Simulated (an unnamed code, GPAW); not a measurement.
**Cutoff, mesh and smearing for 1T-PdTe2 bilayer, AA**

How do cutoff, mesh, smearing and the dipole layer change the work function of 1T-PdTe2 bilayer, AA?

Method: unnamed-code plane waves; layer without images along its normal, relaxation of atoms and in-plane cell, with D3(BJ) dispersion, in the first sound run; inputs show where later runs differ, in GPAW 26.7.0 and the unnamed code.

**1. Set-up**

The cell holds 6 atoms: 4 Te and 2 Pd. Its edges and angles: a = 4.030 Å, b = 4.030 Å, c = 22.382 Å, α = 90.0°, β = 90.0°, γ = 120.0°. Regions: layer 1: 1T-PdTe2, 3 atoms (2 Te and 1 Pd); layer 2: 1T-PdTe2, 3 atoms (2 Te and 1 Pd). Vacuum lies along c.

**2. Relaxing the atoms**

Forces are removed first; all later runs use this geometry.

Contents of input.yaml:

```yaml
crystal:
  lattice:
    - [4.03, 0.0, 0.0]
    - [-2.015, 3.4900823773, 0.0]
    - [0.0, 0.0, 22.3819959333]
  atoms:
    - { symbol: Te, position: [0.6666666667, 0.3333333333, 0.3127513748] }
    - { symbol: Pd, position: [0.0, 0.0, 0.369515704] }
    - { symbol: Te, position: [0.3333333333, 0.6666666667, 0.426280033] }
    - { symbol: Te, position: [0.6666666667, 0.3333333333, 0.573719967] }
    - { symbol: Pd, position: [0.0, 0.0, 0.630484296] }
    - { symbol: Te, position: [0.3333333333, 0.6666666667, 0.6872486252] }
  periodic: [true, true, false]
kpoints:
  mp_grid: { grid: [9, 9, 1] }
hamiltonian:
  xc: pbe
  dispersion: d3bj
scf:
  occupations: { method: fermi_dirac, width: 0.05 }
relax:
  f_tol: 0.01
  max_steps: 90
  cell: {}
```

Run with:

```bash
$ dft run input.yaml --threads 4 --pin off --max-ram 8192MiB --backend cpu --events-out ev --progress --plain --runs-dir out
```

Numbers of over 12 decimals in the logs are rounded to 6 here.

Output:

```text
Warning: crystal.periodic: the lattice vector that does not repeat stood 0.000° off the slab's normal, 22.382 Å along it as the deck builds it. The run solves the slab on a vector along the normal, 40.564 Å long, with every atom where it was (on the deck's vector they left 14.00 Å outside them, and the widest stretch free of ions among them is 3.30 Å). A fractional position that the run reports is one of the run's ce [...]
crystal.periodic: the lattice vector that does not repeat stood 0.000° off the slab's normal, 22.382 Å along it as the deck builds it. The run solves the slab on a vector along the normal, 40.564 Å long, with every atom where it was (on the deck's vector they left 14.00 Å outside them, and the widest stretch free of ions among them is 3.30 Å). A fractional position that the run reports is one of the run's cell, which [...]
Engine: dft, x86_64-unknown-linux-gnu
Pseudopotentials: kind: paw
Pseudopotential: Te, paw, valence charge 16, recommended cutoff 420 eV (normal), Te.paw
Pseudopotential: Pd, paw, valence charge 18, recommended cutoff 420 eV (normal), Pd.paw
Functional definition: PBE
  parameter kappa = 0.804
  parameter beta = 0.066725
  exchange = pbe_x(kappa = kappa, mu = beta*pi^2/3)
  correlation = pbe_c(beta = beta)
Crystal: 6 atoms, lattice volume = 570.534 Å³
Basis set: ecut = 420 eV, 11199 PW (Γ), exchange–correlation on 54×54×576 points (8 copies of the dense FFT grid, shifted against one another)
Bands: 60, of which v1, the nominal top of the filled ones, is band 50 counted from 1 (49 counted from 0)
Symmetry: 12 space group operations
Space group: P-3m1 (ITA 164), of the structure as read, at distance tolerance 8.3e-5 Å
k-points: 12 of 81
Non-local potential: Te, projectors of the file, l = 0: 2, l = 1: 2, l = 2: 2, l = 3: 2
Non-local potential: Pd, projectors of the file, l = 0: 2, l = 1: 2, l = 2: 2, l = 3: 1
PAW form: soft (Blöchl's): semilocal exchange-correlation on the pseudo side does not see the compensation charge
PAW one-centre angular grid: Te, 590 points (default); XC on 64 Gauss nodes
PAW one-centre angular grid: Pd, 590 points (default); XC on 64 Gauss nodes
Initial density: superposition of atomic densities (neutral atoms: chi_scale 0, normalization atom), corrected by the library's trained network
Initial wavefunctions: pseudopotential atomic-orbital guess
Functional: x = pbe(κ = 0.804, μ = 0.219515), c = pbe(β = 0.066725)
SCF iter   1: F=—  HF=-41869.244954 eV  |F-HF|=—  |Δ(HF+E_count)|=         —  Δρ=1.33e-3  dr2=1.36e-2  ethr=1.77e-3  ⟨swp⟩=18.3  Hψ=4885  notcnv=0  defer=8
preconditioner: auto → LDOS  [metal: Δε(μ)=0.078 eV  Ē_g=8.482 eV  σ=0.050 eV  W_gap=0.37  n_scr=104 (ndim 8)  ℏωp=10.3 eV  f_vac=0.702  D(μ)=2.99/eV (n_scr^D=12)  β→1.0]
SCF iter   2: F=—  HF=-41869.237825 eV  |F-HF|=—  |Δ(HF+E_count)|=   7.13e-3  Δρ=9.44e-4  dr2=7.00e-3  ethr=1.36e-5  ⟨swp⟩=4.1  Hψ=2036  notcnv=0  defer=22
SCF iter   3: F=—  HF=-41869.237334 eV  |F-HF|=—  |Δ(HF+E_count)|=   4.91e-4  Δρ=1.13e-4  dr2=9.47e-5  ethr=7.00e-6  ⟨swp⟩=3.5  Hψ=1625  notcnv=0  defer=22
SCF iter   4: F=—  HF=-41869.237586 eV  |F-HF|=—  |Δ(HF+E_count)|=   2.52e-4  Δρ=4.67e-5  dr2=1.60e-5  ethr=9.47e-8  ⟨swp⟩=3.0  Hψ=1566  notcnv=0  defer=22
SCF iter   5: F=—  HF=-41869.237585 eV  |F-HF|=—  |Δ(HF+E_count)|=   1.38e-7  Δρ=1.20e-5  dr2=1.24e-6  ethr=1.60e-8  ⟨swp⟩=3.0  Hψ=1493  notcnv=0  defer=22
SCF iter   6: F=—  HF=-41869.237586 eV  |F-HF|=—  |Δ(HF+E_count)|=   8.15e-7  Δρ=3.25e-6  dr2=1.40e-7  ethr=1.24e-9  ⟨swp⟩=3.0  Hψ=1486  notcnv=0  defer=22
SCF iter   7: F=-41869.237587 eV  HF=-41869.237587 eV  |F-HF|=9.07e-9  |Δ(HF+E_count)|=   1.91e-7  Δρ=1.34e-6  dr2=1.50e-8  ethr=1.00e-10  ⟨swp⟩=6.9  Hψ=3102  notcnv=0
SCF 1 converged in 7 iterations: F = -41869.237587 eV  dr2 = 1.50e-8
  greatest PAW one-centre occupation: 0.999 electrons in one spin orbital (limit 2), on the Pd atom at site 4 (counted from 0), in its partial waves of l = 0
relax step   1: F+E_penalty+E_count = -41869.23758651 eV  Δ(F+E_penalty+E_count) = +0.000e0 eV  max|allowed force component| = 1.099e0 eV/Å  Δτ_max = 0.0000 Å  P = +3.161 N/m  Ω = 570.534 Å³  fix = [c, alpha, beta]  reactions: c +0.000 N/m  (7 SCF iters, dr2 threshold 1.00e-7 eV, accepted)
Crystal: 6 atoms, lattice volume = 571.347 Å³
Initial density: handed on by an earlier stage of this run
Initial wavefunctions: those handed on with the density
iter 1 solved again at ethr=9.19e-5 eV; its pass at ethr=3.10e-3 eV (dr2=9.19e-2 eV) is discarded
SCF iter   1: F=—  HF=-41869.471296 eV  |F-HF|=—  |Δ(HF+E_count)|=         —  Δρ=5.19e-3  dr2=9.40e-2  ethr=9.19e-5  ⟨swp⟩=4.3  Hψ=4173  notcnv=0
preconditioner: auto → LDOS  [metal: Δε(μ)=0.034 eV  Ē_g=8.115 eV  σ=0.050 eV  W_gap=0.17  n_scr=104 (ndim 8)  ℏωp=10.3 eV  f_vac=0.695  D(μ)=4.58/eV (n_scr^D=14)  β→1.0]
SCF iter   2: F=—  HF=-41869.472982 eV  |F-HF|=—  |Δ(HF+E_count)|=   1.69e-3  Δρ=2.37e-3  dr2=5.59e-2  ethr=9.19e-5  ⟨swp⟩=3.8  Hψ=1906  notcnv=0  defer=3
SCF iter   3: F=—  HF=-41869.461306 eV  |F-HF|=—  |Δ(HF+E_count)|=   1.17e-2  Δρ=6.31e-4  dr2=3.20e-3  ethr=5.59e-5  ⟨swp⟩=4.2  Hψ=1731  notcnv=0  defer=4
SCF iter   4: F=—  HF=-41869.460763 eV  |F-HF|=—  |Δ(HF+E_count)|=   5.43e-4  Δρ=1.49e-4  dr2=1.64e-4  ethr=3.20e-6  ⟨swp⟩=4.0  Hψ=1785  notcnv=0  defer=4
SCF iter   5: F=—  HF=-41869.461105 eV  |F-HF|=—  |Δ(HF+E_count)|=   3.42e-4  Δρ=7.24e-5  dr2=4.03e-5  ethr=1.64e-7  ⟨swp⟩=3.0  Hψ=1523  notcnv=0  defer=4
SCF iter   6: F=—  HF=-41869.461130 eV  |F-HF|=—  |Δ(HF+E_count)|=   2.44e-5  Δρ=1.92e-5  dr2=5.01e-6  ethr=4.03e-8  ⟨swp⟩=3.6  Hψ=1575  notcnv=0  defer=4
SCF iter   7: F=-41869.461137 eV  HF=-41869.461137 eV  |F-HF|=4.61e-7  |Δ(HF+E_count)|=   7.01e-6  Δρ=5.30e-6  dr2=2.11e-7  ethr=6.00e-10  ⟨swp⟩=5.0  Hψ=3657  notcnv=0
SCF 2 converged in 7 iterations: F = -41869.461137 eV  dr2 = 2.11e-7
relax step   2: F+E_penalty+E_count = -41869.46113711 eV  Δ(F+E_penalty+E_count) = -2.236e-1 eV  max|allowed force component| = 5.004e-1 eV/Å  Δτ_max = 0.1948 Å  P = -4.420 N/m  Ω = 571.347 Å³  energy of the carried Pulay correction = -5.264e-5 eV  fix = [c, alpha, beta]  reactions: c -0.000 N/m  (7 SCF iters, dr2 threshold 6.00e-7 eV, accepted)
Crystal: 6 atoms, lattice volume = 558.203 Å³
Basis set: ecut = 420 eV, 10983 PW (Γ), exchange–correlation on 54×54×576 points (8 copies of the dense FFT grid, shifted against one another)
iter 1 solved again at ethr=6.14e-4 eV; its pass at ethr=3.10e-3 eV (dr2=6.14e-1 eV) is discarded
[...]
SCF iter   5: F=—  HF=-41869.667887 eV  |F-HF|=—  |Δ(HF+E_count)|=   4.42e-4  Δρ=9.03e-5  dr2=6.68e-5  ethr=5.44e-7  ⟨swp⟩=3.2  Hψ=1359  notcnv=0  defer=20
SCF iter   6: F=—  HF=-41869.667966 eV  |F-HF|=—  |Δ(HF+E_count)|=   7.85e-5  Δρ=3.83e-5  dr2=2.39e-5  ethr=6.68e-8  ⟨swp⟩=3.0  Hψ=1264  notcnv=0  defer=22
SCF iter   7: F=—  HF=-41869.667966 eV  |F-HF|=—  |Δ(HF+E_count)|=   8.13e-7  Δρ=8.61e-6  dr2=1.08e-6  ethr=2.39e-8  ⟨swp⟩=2.6  Hψ=1201  notcnv=0  defer=22
SCF iter   8: F=-41869.667968 eV  HF=-41869.667967 eV  |F-HF|=5.57e-7  |Δ(HF+E_count)|=   9.53e-7  Δρ=3.53e-6  dr2=7.06e-8  ethr=6.00e-10  ⟨swp⟩=6.9  Hψ=2993  notcnv=0
SCF 3 converged in 8 iterations: F = -41869.667968 eV  dr2 = 7.06e-8
relax step   3: F+E_penalty+E_count = -41869.66796796 eV  Δ(F+E_penalty+E_count) = -2.068e-1 eV  max|allowed force component| = 1.678e-1 eV/Å  Δτ_max = 0.1944 Å  P = -1.397 N/m  Ω = 558.203 Å³  energy of the carried Pulay correction = +8.072e-4 eV  fix = [c, alpha, beta]  reactions: c -0.000 N/m  (8 SCF iters, dr2 threshold 6.00e-7 eV, accepted)
[...]
relax step   4: F+E_penalty+E_count = -41869.65685744 eV  Δ(F+E_penalty+E_count) = +1.111e-2 eV  max|allowed force component| = 5.127e-1 eV/Å  Δτ_max = 0.1948 Å  P = +0.862 N/m  Ω = 553.109 Å³  energy of the carried Pulay correction = +1.146e-3 eV  fix = [c, alpha, beta]  (8 SCF iters, dr2 threshold 6.00e-7 eV, rejected (line search))
[...]
relax step   5: F+E_penalty+E_count = -41869.70368405 eV  Δ(F+E_penalty+E_count) = -3.572e-2 eV  max|allowed force component| = 6.107e-2 eV/Å  Δτ_max = 0.0974 Å  P = -0.208 N/m  Ω = 556.988 Å³  energy of the carried Pulay correction = +8.878e-4 eV  fix = [c, alpha, beta]  reactions: c -0.000 N/m  (11 SCF iters, accepted)
[...]
relax step   6: F+E_penalty+E_count = -41869.70747150 eV  Δ(F+E_penalty+E_count) = -3.787e-3 eV  max|allowed force component| = 5.907e-3 eV/Å  Δτ_max = 0.0426 Å  P = +0.266 N/m  Ω = 558.136 Å³  energy of the carried Pulay correction = +8.117e-4 eV  fix = [c, alpha, beta]  reactions: c +0.000 N/m  (6 SCF iters, dr2 threshold 2.33e-7 eV, accepted)
[...]
relax step   7: F+E_penalty+E_count = -41869.70811599 eV  Δ(F+E_penalty+E_count) = -6.445e-4 eV  max|allowed force component| = 1.304e-2 eV/Å  Δτ_max = 0.0181 Å  P = +0.121 N/m  Ω = 560.607 Å³  energy of the carried Pulay correction = +6.485e-4 eV  fix = [c, alpha, beta]  reactions: c +0.000 N/m  (6 SCF iters, dr2 threshold 5.23e-8 eV, accepted)
[...]
relax step   8: F+E_penalty+E_count = -41869.70819587 eV  Δ(F+E_penalty+E_count) = -7.988e-5 eV  max|allowed force component| = 2.258e-3 eV/Å  Δτ_max = 0.0052 Å  P = +0.035 N/m  Ω = 561.751 Å³  energy of the carried Pulay correction = +5.732e-4 eV  fix = [c, alpha, beta]  reactions: c +0.000 N/m  (6 SCF iters, dr2 threshold 1.08e-8 eV, accepted)
Initial wavefunctions: pseudopotential atomic-orbital guess (no wavefunctions were taken with the density)
iter 1 solved again at ethr=5.04e-6 eV; its pass at ethr=3.10e-3 eV (dr2=5.04e-3 eV) is discarded
SCF iter   1: F=—  HF=-41869.707445 eV  |F-HF|=—  |Δ(HF+E_count)|=         —  Δρ=1.32e-5  dr2=2.49e-7  ethr=5.04e-6  ⟨swp⟩=4.8  Hψ=6785  notcnv=0
eigensolver tolerance schedule: the retry pair's looser diagonalisation over-reported the residual by 20231.98 of it (diagonalisation noise at an unbounded share of the residual, at the tolerance the schedule requests for it); recorded, not acted on — ethr = c·dr2/N_el stays at c = 1.0e-1
preconditioner: auto → LDOS  [metal: Δε(μ)=0.037 eV  Ē_g=8.420 eV  σ=0.050 eV  W_gap=0.18  n_scr=104 (ndim 8)  ℏωp=10.4 eV  f_vac=0.713  D(μ)=4.43/eV (n_scr^D=14)  β→1.0]
SCF iter   2: F=—  HF=-41869.707610 eV  |F-HF|=—  |Δ(HF+E_count)|=   1.65e-4  Δρ=7.05e-6  dr2=2.89e-7  ethr=2.49e-10  ⟨swp⟩=6.0  Hψ=2648  notcnv=0
SCF iter   3: F=—  HF=-41869.707610 eV  |F-HF|=—  |Δ(HF+E_count)|=   5.10e-8  Δρ=2.14e-6  dr2=1.62e-8  ethr=2.49e-10  ⟨swp⟩=2.6  Hψ=1241  notcnv=0
SCF iter   4: F=—  HF=-41869.707610 eV  |F-HF|=—  |Δ(HF+E_count)|=   2.43e-8  Δρ=1.21e-6  dr2=9.17e-9  ethr=1.62e-11  ⟨swp⟩=3.4  Hψ=1650  notcnv=0
SCF iter   5: F=—  HF=-41869.707610 eV  |F-HF|=—  |Δ(HF+E_count)|=   1.07e-8  Δρ=2.27e-7  dr2=1.91e-10  ethr=9.17e-12  ⟨swp⟩=3.1  Hψ=1526  notcnv=0
SCF iter   6: F=—  HF=-41869.707610 eV  |F-HF|=—  |Δ(HF+E_count)|=   1.02e-8  Δρ=8.93e-8  dr2=3.87e-11  ethr=1.00e-12  ⟨swp⟩=2.0  Hψ=1022  notcnv=0
SCF iter   7: F=-41869.707610 eV  HF=-41869.707610 eV  |F-HF|=2.04e-10  |Δ(HF+E_count)|=   3.17e-9  Δρ=2.01e-8  dr2=3.33e-12  ethr=1.00e-12  ⟨swp⟩=9.2  Hψ=3994  notcnv=0
SCF 9 converged in 7 iterations: F = -41869.707610 eV  dr2 = 3.33e-12
relax step   9: F+E_penalty+E_count = -41869.70761019 eV  Δ(F+E_penalty+E_count) = +5.857e-4 eV  max|allowed force component| = 2.250e-3 eV/Å  Δτ_max = 0.0000 Å  P = +0.038 N/m  Ω = 561.751 Å³  fix = [c, alpha, beta]  reactions: c +0.000 N/m  stress off target by 3.77e-2 N/m on what of the cell is left free  SCF on the basis re-selected at this cell (its energy is not comparable with the rows above)  (7 SCF iters)
basis re-selected at this cell: Δ(F+E_penalty+E_count) = +5.857e-4 eV, ΔP = +0.003 N/m vs the last step (what re-selecting the basis moved, of the pressure what is left beyond the Pulay correction that the steps carried, after the strain that the cell walked since its last selection, with what the two solves' SCF thresholds leave and, on support functions, any second-order correction that the steps lacked; it is no m [...]
SCF converged after 7 iterations
Free energy (F): -41869.707610 eV
Harris-Foulkes:  -41869.707610 eV  (|F-HF|=2.04e-10)
Internal energy: -41869.672068 eV  (E = F + TS)
E sigma→0 (E₀):  -41869.689839 eV
Entropy (-TS):   -0.035543 eV (-5.924 meV/atom)
Fermi energy:    -4.588349 eV
--- Per-component energies (eV) ---
  E_band       = -3116.681479
  E_kinetic    = 1750.785468
  E_local      = -458290.605603  (includes V_loc(G=0)·N_el)
  E_nonlocal   = -808.531108
  E_hartree    = 228625.885210
  E_xc         = -835.606358
  E_vxc        = -841.352164  (∫ρ·V_xc dr)
  E_paw        = -26149.831245  (= ΣΔE_a)
  E_vpaw       = -2178.748497  (= ΣTr[D̂ρ^β])
  E_aug_tail   = -0.000353  (compensation charges beyond the density's cutoff)
  E_ewald      = 213840.812509
  E_disp       = -2.580589  (pairwise vdW)
  E_smearing   = -0.035543  (= −TS)
  E_closure    = 0.000000  (closes the sum)
  Σ components = -41869.707610   (vs F -41869.707610, Δ=0.00e0)
--- Forces (eV/Å), atoms counted from 1 ---
  atom   1  Te     0.00000000    -0.00000000    -0.00050313
  atom   2  Pd    -0.00000000    -0.00000000    -0.00065472
  atom   3  Te    -0.00000000    -0.00000000     0.00224974
  atom   4  Te     0.00000000     0.00000000    -0.00224974
  atom   5  Pd     0.00000000     0.00000000     0.00065472
  atom   6  Te    -0.00000000     0.00000000     0.00050313
  max |Σ_I F_I| component: 2.31e-18 eV/Å
--- 2D stress c σ (N/m, compression-positive) ---
        0.037665      -0.000000       0.000000
       -0.000000       0.037665       0.000000
        0.000000       0.000000       0.000000
  P = ½ c Tr σ = 0.0377 N/m
--- Relaxed structure (8 steps of the walk, 7 accepted, 1 SCFs on fresh bases) ---
  F+E_penalty+E_count = -41869.70761019 eV   max|allowed force component| = 2.250e-3 eV/Å   (the final SCF, on the basis selected at the relaxed cell)
  cell:  # Å, volume = 561.7508 Å³
    - [3.998860, 0.0, 0]
    - [-1.999430, 3.463114, 0]
    - [0, 0, 40.563992]
  atoms:
    - { symbol: Te, position: [0.666667, 0.333333, 0.177960] }
    - { symbol: Pd, position: [6.661579995900596e-18, 0, 0.212829] }
    - { symbol: Te, position: [0.333333, 0.666667, 0.246630] }
    - { symbol: Te, position: [0.666667, 0.333333, 0.305141] }
    - { symbol: Pd, position: [-6.6615799959005955e-18, 0, 0.338941] }
    - { symbol: Te, position: [0.333333, 0.666667, 0.373810] }
```

It took 31 s on 4 threads of Intel Xeon 6975P-C (Granite Rapids), shared host; peak memory 1.3 GiB.

Step by step:

| step | energy less that of the first step (eV) | largest force component (eV/Å) | volume (Å³) |
| --- | --- | --- | --- |
| 1 | 0.0000 | 1.0990 | 570.53 |
| 2 | -0.2235 | 0.5004 | 571.35 |
| 3 | -0.4304 | 0.1678 | 558.20 |
| 4 | -0.4193 | 0.5127 | 553.11 |
| 5 | -0.4661 | 0.0611 | 556.99 |
| 6 | -0.4699 | 0.0059 | 558.14 |
| 7 | -0.4705 | 0.0130 | 560.61 |
| 8 | -0.4706 | 0.0023 | 561.75 |
| 9* | -0.4700 | 0.0022 | 561.75 |

Relaxation steps marked * repeat the geometry before them on a plane-wave basis chosen anew for their cell, so energy and pressure can jump there. Relaxation step 4 was tried and not accepted.

The run keeps the 12 symmetry operations that it works with, so distortions that break them were not tested.

| cell as run | before | after | change |
| --- | --- | --- | --- |
| a (Å) | 4.030 | 3.999 | -0.8 % |
| b (Å) | 4.030 | 3.999 | -0.8 % |

The atoms that moved most (Å, along periodic axes as changes of fractional coordinates times the final cell, across vacuum about the mean position):

| atom | dx | dy | dz | length |
| --- | --- | --- | --- | --- |
| Te4 | 0.000 | 0.000 | -0.463 | 0.463 |
| Te3 | 0.000 | 0.000 | 0.463 | 0.463 |
| Pd2 | 0.000 | 0.000 | 0.363 | 0.363 |
| Pd5 | 0.000 | 0.000 | -0.363 | 0.363 |
| Te6 | 0.000 | 0.000 | -0.219 | 0.219 |
| Te1 | 0.000 | 0.000 | 0.219 | 0.219 |

Final coordinates:

```xyz
6
Lattice="3.9989 0.0000 0.0000 -1.9994 3.4631 0.0000 0.0000 0.0000 40.5640" Properties=species:S:1:pos:R:3
Te    1.9994    1.1544    7.2188
Pd    0.0000    0.0000    8.6332
Te    0.0000    2.3087   10.0043
Te    1.9994    1.1544   12.3777
Pd    0.0000    0.0000   13.7488
Te    0.0000    2.3087   15.1632
```

Numbers from this step:

* free energy: -41869.7076 eV
* smearing term TS: 0.03554 eV
* symmetry operations: 12

The relaxation lowered the energy of the cell by 0.470 eV.

[end of part 1 of 3]

[Logs are printed without paths, hosts, clocks, repeated set-up lines and the standing remarks that a program may print on its own settings, such as how far it seeks lower states.]

[Hosts, paths, dates, database ids (printed as entryN), source tags and the programs' standing remarks are cut or masked in the printed files.]
